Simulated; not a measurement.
# A GaN sheet with a OHOH pair in every 14 sites: bands and core levels, part 3 of 3

What would XPS and angle-resolved spectra of a GaN sheet with a OHOH pair in every 14 sites look like?

DFT, PBE, plane-wave PAW, default files, scalar-relativistic.

So far, gap on the k-mesh (eV): step 2 (the plain sheet) 2.17.

In doubt: the core-hole state may not be the lowest, which bears on core levels.

## 5. Core levels by total-energy differences

XPS shifts tell sites apart. Each chosen atom gets a core hole in a self-consistent pass of its own.

Input file input.yaml:

```yaml
crystal:
  lattice:
    - [8.025, 2.7799415461, 0.0]
    - [-6.42, 5.5598830923, 0.0]
    - [0.0, 0.0, 19.1016288408]
  atoms:
    - { symbol: H, position: [0.2867258324, -0.0490642613, 0.62608992], spin: 0.3 }
    - { symbol: O_h, position: [0.2750512097, 0.0021319027, 0.582350993], spin: 0.3 }
    - { symbol: "N", position: [0.4088703331, 0.4845981303, 0.4978505623] }
    - { symbol: "N", position: [0.1176110538, 0.6250045892, 0.5053061261] }
    - { symbol: Ga, position: [0.3558280425, 0.6723089758, 0.5030238983] }
    - { symbol: "N", position: [0.6831280665, 0.3353697051, 0.5137395014], spin: 0.3 }
    - { symbol: Ga, position: [0.0838724991, 0.8270334082, 0.5097706528] }
    - { symbol: Ga_h, position: [0.7847014692, 0.9587394979, 0.5048849458] }
    - { symbol: "N", position: [0.262214457, 0.0584972559, 0.4596850671], spin: 0.3 }
    - { symbol: N_h, position: [0.8403218815, 0.7737162211, 0.5127143496] }
    - { symbol: Ga_h, position: [0.4865182781, 0.0947382488, 0.5124570589], spin: 0.3 }
    - { symbol: Ga_h, position: [0.6485470168, 0.5346227104, 0.5085368149] }
    - { symbol: Ga, position: [0.2127744952, 0.2521925687, 0.4889654064] }
    - { symbol: Ga, position: [0.9236870184, 0.3877476479, 0.506718689] }
    - { symbol: "N", position: [0.9751168556, 0.1985466698, 0.4993827683] }
    - { symbol: N_h, position: [0.5462304004, 0.910470431, 0.5058681863], spin: 0.3 }
    - { symbol: O_h, position: [0.252322544, 0.0490758284, 0.3829683613], spin: 0.3 }
    - { symbol: H, position: [0.3764170787, 0.131564667, 0.3675449574], spin: 0.3 }
magnetization:
  spin_polarized: true
kpoints:
  mp_grid: { grid: [6, 6, 1] }
scf:
  occupations: { method: fermi_dirac, width: 0.03 }
  n_extra_bands: 14
hamiltonian:
  xc: pbe
  pseudopotentials: { kind: paw }
output:
  forces: true
  write_potential: true
  volumetric_format: []
  core_levels:
    shells: { Ga_h: "2p", N_h: "1s", O_h: "1s" }
    counted_from: conduction_bottom
efield:
  axis: 3
  dipole_correction: true
```

On the command line:

```console
$ dft run input.yaml --threads 4 --pin off --max-ram 14336MiB --backend cpu --events-out ev --progress --plain --runs-dir out
```

Elapsed: 33 min, on 4 threads of Arm Neoverse V1, shared host; peak memory 4.4 GiB.

Levels are total-energy differences with one electron taken from the core. The electron stays in the lowest empty state, so these are excitation energies, not binding energies. The hole's nearest image is 8.5 Å away.

```
atom      region  shell  level (eV)  shift (eV)       j lines (eV)                                            doubts
  O2      centre     1s      531.38       -0.90                  -                          stability check not made
 Ga8  next shell     2p     1122.28       -0.02  1140.33 / 1113.26  seeded moment not kept, stability check not made
 N10         far     1s      396.65       +0.06                  -  seeded moment not kept, stability check not made
Ga11      centre     2p     1122.44       +0.14  1140.49 / 1113.41  seeded moment not kept, stability check not made
Ga12  next shell     2p     1122.30       +0.00  1140.35 / 1113.27  seeded moment not kept, stability check not made
 N16      centre     1s      396.59       +0.00                  -  seeded moment not kept, stability check not made
 O17      centre     1s      532.28       +0.00                  -                          stability check not made
```

Levels of p, d and f shells are means over their two j lines, weighted by degeneracy; the splitting comes from the atom's own solve. Shifts count from the last listed atom of each element. With the electron kept in the cell, its attraction to the hole differs by site and enters these shifts.

The O 1s lines of the listed atoms alone (other atoms of the cell aren't counted), as Gaussians 0.3 eV wide, no depth weighting. Intensity against O 1s level; read off at these points:

O 1s level (eV), intensity (%) and a bar:
```
   530.80          0 
   530.90          0 
   531.00          1 
   531.10          9 ###
   531.20         37 ###########
   531.30         82 #########################
   531.38        100 ##############################
   531.40         99 ##############################
   531.50         64 ###################
   531.60         22 #######
   531.70          4 #
   531.80          1 
   531.90          1 
   532.00          9 ###
   532.10         37 ###########
   532.20         82 #########################
   532.28        100 ##############################
   532.30         99 ##############################
   532.40         64 ###################
   532.50         22 #######
   532.60          4 #
   532.70          0 
   532.80          0 
   532.90          0
```

The Ga 2p3/2 lines of the listed atoms alone (other atoms of the cell aren't counted), as Gaussians 0.5 eV wide, no depth weighting. Table of intensity by Ga 2p3/2 level; read off at these points:

Ga 2p3/2 level (eV), intensity (%) and a bar:
```
  1112.30          0 
  1112.40          0 
  1112.50          0 
  1112.60          1 
  1112.70          2 #
  1112.80          7 ##
  1112.90         18 #####
  1113.00         37 ###########
  1113.10         64 ###################
  1113.20         88 ##########################
  1113.30        100 ##############################
  1113.32        100 ##############################
  1113.40         93 ############################
  1113.50         71 #####################
  1113.60         44 #############
  1113.70         23 #######
  1113.80         10 ###
  1113.90          3 #
  1114.00          1 
  1114.10          0 
  1114.20          0 
  1114.30          0
```

The N 1s lines of the listed atoms alone (other atoms of the cell aren't counted), as Gaussians 0.5 eV wide, no depth weighting. The intensity by N 1s level; read off at these points:

N 1s level (eV), intensity (%) and a bar:
```
   395.70          0 
   395.80          0 
   395.90          0 
   396.00          1 
   396.10          5 ##
   396.20         14 ####
   396.30         32 ##########
   396.40         58 #################
   396.50         85 #########################
   396.60         99 ##############################
   396.63        100 ##############################
   396.70         94 ############################
   396.80         72 #####################
   396.90         44 #############
   397.00         22 ######
   397.10          9 ###
   397.20          3 #
   397.30          1 
   397.40          0 
   397.50          0 
   397.60          0
```

No moment survives the cycle: this start ends non-magnetic.

## 6. Constant-energy maps

Analysers record intensity over the zone at fixed energy, so the same weights are taken on a square grid of wave vectors.

Input file input.yaml:

```yaml
crystal:
  lattice:
    - [8.025, 2.7799415461, 0.0]
    - [-6.42, 5.5598830923, 0.0]
    - [0.0, 0.0, 19.1016288408]
  atoms:
    - { symbol: H, position: [0.2867258324, -0.0490642613, 0.62608992], spin: 0.3 }
    - { symbol: O, position: [0.2750512097, 0.0021319027, 0.582350993], spin: 0.3 }
    - { symbol: "N", position: [0.4088703331, 0.4845981303, 0.4978505623] }
    - { symbol: "N", position: [0.1176110538, 0.6250045892, 0.5053061261] }
    - { symbol: Ga, position: [0.3558280425, 0.6723089758, 0.5030238983] }
    - { symbol: "N", position: [0.6831280665, 0.3353697051, 0.5137395014], spin: 0.3 }
    - { symbol: Ga, position: [0.0838724991, 0.8270334082, 0.5097706528] }
    - { symbol: Ga, position: [0.7847014692, 0.9587394979, 0.5048849458] }
    - { symbol: "N", position: [0.262214457, 0.0584972559, 0.4596850671], spin: 0.3 }
    - { symbol: "N", position: [0.8403218815, 0.7737162211, 0.5127143496] }
    - { symbol: Ga, position: [0.4865182781, 0.0947382488, 0.5124570589], spin: 0.3 }
    - { symbol: Ga, position: [0.6485470168, 0.5346227104, 0.5085368149] }
    - { symbol: Ga, position: [0.2127744952, 0.2521925687, 0.4889654064] }
    - { symbol: Ga, position: [0.9236870184, 0.3877476479, 0.506718689] }
    - { symbol: "N", position: [0.9751168556, 0.1985466698, 0.4993827683] }
    - { symbol: "N", position: [0.5462304004, 0.910470431, 0.5058681863], spin: 0.3 }
    - { symbol: O, position: [0.252322544, 0.0490758284, 0.3829683613], spin: 0.3 }
    - { symbol: H, position: [0.3764170787, 0.131564667, 0.3675449574], spin: 0.3 }
magnetization:
  spin_polarized: true
kpoints:
  mp_grid: { grid: [6, 6, 1] }
scf:
  occupations: { method: fermi_dirac, width: 0.03 }
  n_extra_bands: 28
hamiltonian:
  xc: pbe
  pseudopotentials: { kind: paw }
output:
  forces: true
  write_potential: true
  volumetric_format: []
  eigenstates:
    kpoints:
      - [-0.4092435, 0.1917854, 0.0]
      - [-0.2601282, 0.0724933, 0.0]
      - [-0.111013, -0.046799, 0.0]
      - [0.0381023, -0.1660911, 0.0]
      - [0.1872175, -0.2853834, 0.0]
      - [0.3363328, -0.4046755, 0.0]
      # [... 305 more points ...]
      - [-0.1491152, 0.1192923, 0.0]
      - [0.0, 0.0, 0.0]
    e_range: [-3.0, 1.5]
    unfold: { supercell_matrix: [[3, 1, 0], [-1, 2, 0], [0, 0, 1]] }
efield:
  axis: 3
  dipole_correction: true
```

Elapsed: 43 min, on 4 threads; peak memory 11 GiB.

The run was cut off at the time limit after its SCF loop had closed; no result of it is taken.

## 7. Results

| Item | Value |
| --- | --- |
| ionisation potential | 5.13 eV (upper face; lower face 5.38 eV) |
| electron affinity (Kohn–Sham) | 2.98 eV (slab's lowest empty level against the upper vacuum) |
| O core shifts among the listed atoms, from the last listed one | -0.90 to +0.00 eV |
| Ga core shifts among the listed atoms, from the last listed one | -0.02 to +0.14 eV |
| N core shifts among the listed atoms, from the last listed one | +0.00 to +0.06 eV |

**Reading.** The valence top of a GaN sheet with a OHOH pair in every 14 sites lies 5.13 eV (upper face; lower face 5.38 eV) below the vacuum and the lowest empty level 2.98 eV below the vacuum of the upper face. Core shifts: O -0.90 to +0.00 eV; Ga -0.02 to +0.14 eV; N +0.00 to +0.06 eV. Among the sites run, the most bound O 1s level is that of O17 (centre), bonded to 1 N and 1 H; the least bound, 0.90 eV shallower, that of O2 (centre), bonded to 2 Ga and 1 H. That is the order that electronegative neighbours give as a rule, though screening of the hole enters too. Among the sites run, the most bound Ga 2p level is that of Ga11 (centre), bonded to 3 N and 1 O; the least bound, 0.16 eV shallower, that of Ga8 (next shell), bonded to 3 N. That is the order that electronegative neighbours give as a rule, though screening of the hole enters too. These are excitation energies with the electron kept in the cell, so its attraction to the hole, which differs by site, enters the order. At 21.2 eV the valence spectrum has its highest listed peaks within 10.2 eV at 0.2 eV (N 2p), 0.9 eV (N 2p), 1.9 eV (N 2p), 3.6 eV (N 2p) and 5.5 eV (N 2p). The shell named is the one with most of the intensity, cross sections included, not always the one with most states there. In the main run, from 1486.7 eV towards hard X-rays the Ga 4s share grows by 21 points, as its cross section falls more slowly with photon energy than those of the shells it gains on. Semilocal functionals put filled localised shells such as Ga 3d too near the top of the filled states. The affinity uses the Kohn–Sham gap, which is too small, so the true affinity is lower and the true ionisation potential usually higher.

[Logs are printed without paths, hosts, clocks, repeated set-up lines and the standing remarks that a program may print on its own settings, such as how far it seeks lower states.]

[Hosts, paths, dates, database ids (printed as entryN), source tags and the programs' standing remarks are cut or masked in the printed files.]

[Maps of the electrostatic potential energy from the program leave out the sawtooth potential of an applied field or a dipole correction, so their vacuum need not be flat; work functions include it.]
